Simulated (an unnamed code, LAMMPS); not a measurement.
# What went wrong? liquid Al at 1300 K (129 atoms)

Program: the unnamed code. The cell: 129 Al.

input.yaml

```yaml
crystal:
  lattice:
    - [13.52951, 0.0, 0.0]
    - [0.0, 13.52951, 0.0]
    - [0.0, 0.0, 13.52951]
  atoms:
    - { symbol: Al, position: [0.46703, 0.26768, 0.50403] }
    - { symbol: Al, position: [0.13173, 0.9125, 0.19643] }
    - { symbol: Al, position: [0.39018, 0.69159, 0.6793] }
    - { symbol: Al, position: [0.35075, 0.61519, 0.02958] }
    - { symbol: Al, position: [0.11165, 0.82486, 0.70486] }
    - { symbol: Al, position: [0.79847, 0.82648, 0.0803] }
    - { symbol: Al, position: [0.32084, 0.24155, 0.07293] }
    - { symbol: Al, position: [0.67854, 0.06076, 0.9511] }
    - { symbol: Al, position: [0.23634, 0.74366, 0.13526] }
    - { symbol: Al, position: [0.82228, 0.13148, 0.41873] }
    - { symbol: Al, position: [0.01213, 0.53298, 0.53777] }
    - { symbol: Al, position: [0.26232, 0.08913, 0.43383] }
    - { symbol: Al, position: [0.64861, 0.21584, 0.62527] }
    - { symbol: Al, position: [0.69597, 0.91474, 0.24054] }
    - { symbol: Al, position: [0.53753, 0.92293, 0.97976] }
    - { symbol: Al, position: [0.73832, 0.2918, 0.24534] }
    - { symbol: Al, position: [0.5735, 0.1414, 0.35051] }
    - { symbol: Al, position: [0.02125, 0.36184, 0.51318] }
    [... 105 atom lines left out ...]
    - { symbol: Al, position: [0.05888, 0.51765, 0.17021] }
    - { symbol: Al, position: [0.63751, 0.74987, 0.70676] }
    - { symbol: Al, position: [0.56232, 0.62226, 0.19511] }
    - { symbol: Al, position: [0.2455, 0.89135, 0.52992] }
    - { symbol: Al, position: [0.50067, 0.93838, 0.20617] }
    - { symbol: Al, position: [0.15535, 0.12522, 0.04876] }
kpoints:
  mp_grid: { grid: [1, 1, 1] }
hamiltonian:
  xc: pbe
scf:
  occupations: { method: fermi_dirac, width: 0.1 }
  max_iter: 1
output:
  forces: true
```

Command:

```console
$ dft run input.yaml --threads 4 --pin off --max-ram 8192MiB --backend cpu --events-out ev --progress --plain --runs-dir out
```

Numbers of over 12 decimals in the logs are rounded to 6 here.

What it wrote:

```text
Engine: dft, aarch64-unknown-linux-gnu
Pseudopotentials: kind: paw
Pseudopotential: Al, paw, valence charge 3, recommended cutoff 420 eV (normal), Al.paw
[... 5 lines on functional and potentials left out ...]
Crystal: 129 atoms, lattice volume = 2476.545 Å³
Basis set: ecut = 420 eV, 48489 PW (Γ), exchange–correlation on 192×192×192 points (8 copies of the dense FFT grid, shifted against one another)
Bands: 323, of which v1, the nominal top of the filled ones, is band 194 counted from 1 (193 counted from 0)
Symmetry: 1 space group operations
Space group: P1 (ITA 1), of the structure as read, at distance tolerance 1.4e-4 Å
k-points: 1
[... 3 lines on functional and potentials left out ...]
Initial density: superposition of atomic densities (neutral atoms: chi_scale 0, normalization atom), corrected by the library's trained network
Initial wavefunctions: pseudopotential atomic-orbital guess
Functional: x = pbe(κ = 0.804, μ = 0.219515), c = pbe(β = 0.066725)
SCF iter   1: F=—  HF=-69292.555270 eV  |F-HF|=—  |Δ(HF+E_count)|=         —  Δρ=2.85e-3  dr2=9.14e-1  ethr=1.77e-3  ⟨swp⟩=1.0  Hψ=1947  notcnv=0
preconditioner: auto → Kerker (q_TF=auto, 2.002 Å⁻¹)  [metal: Δε(μ)=0.065 eV  Ē_g=6.220 eV  σ=0.100 eV  W_gap=0.16  n_scr=340 (ndim 8)  ℏωp=14.7 eV  f_vac=0.000  D(μ)=62.43/eV (n_scr^D=436)]
Error: did not converge after 1 iterations: dr2 = 9.14e-1 (threshold 1.00e-6), under the density mixer `msr1`, which `scf.mixing.algorithm: auto` chose by the deck's other keys (type `scf.mixing.algorithm: msr1` to keep it); raise `scf.max_iter`, [...]
```

Wall time 6.2 s (4 threads of Arm Neoverse V2, shared host); peak memory 2.4 GiB.

**Question.** What is wrong with this input, and how is it mended?

Too few SCF iterations: scf.max_iter = 1.

The fix is to allow more cycles.

The run ended unconverged.

[Logs are printed without paths, hosts, clocks, repeated set-up lines and the standing remarks that a program may print on its own settings, such as how far it seeks lower states.]

[Hosts, paths, dates, database ids (printed as entryN), source tags and the programs' standing remarks are cut or masked in the printed files.]
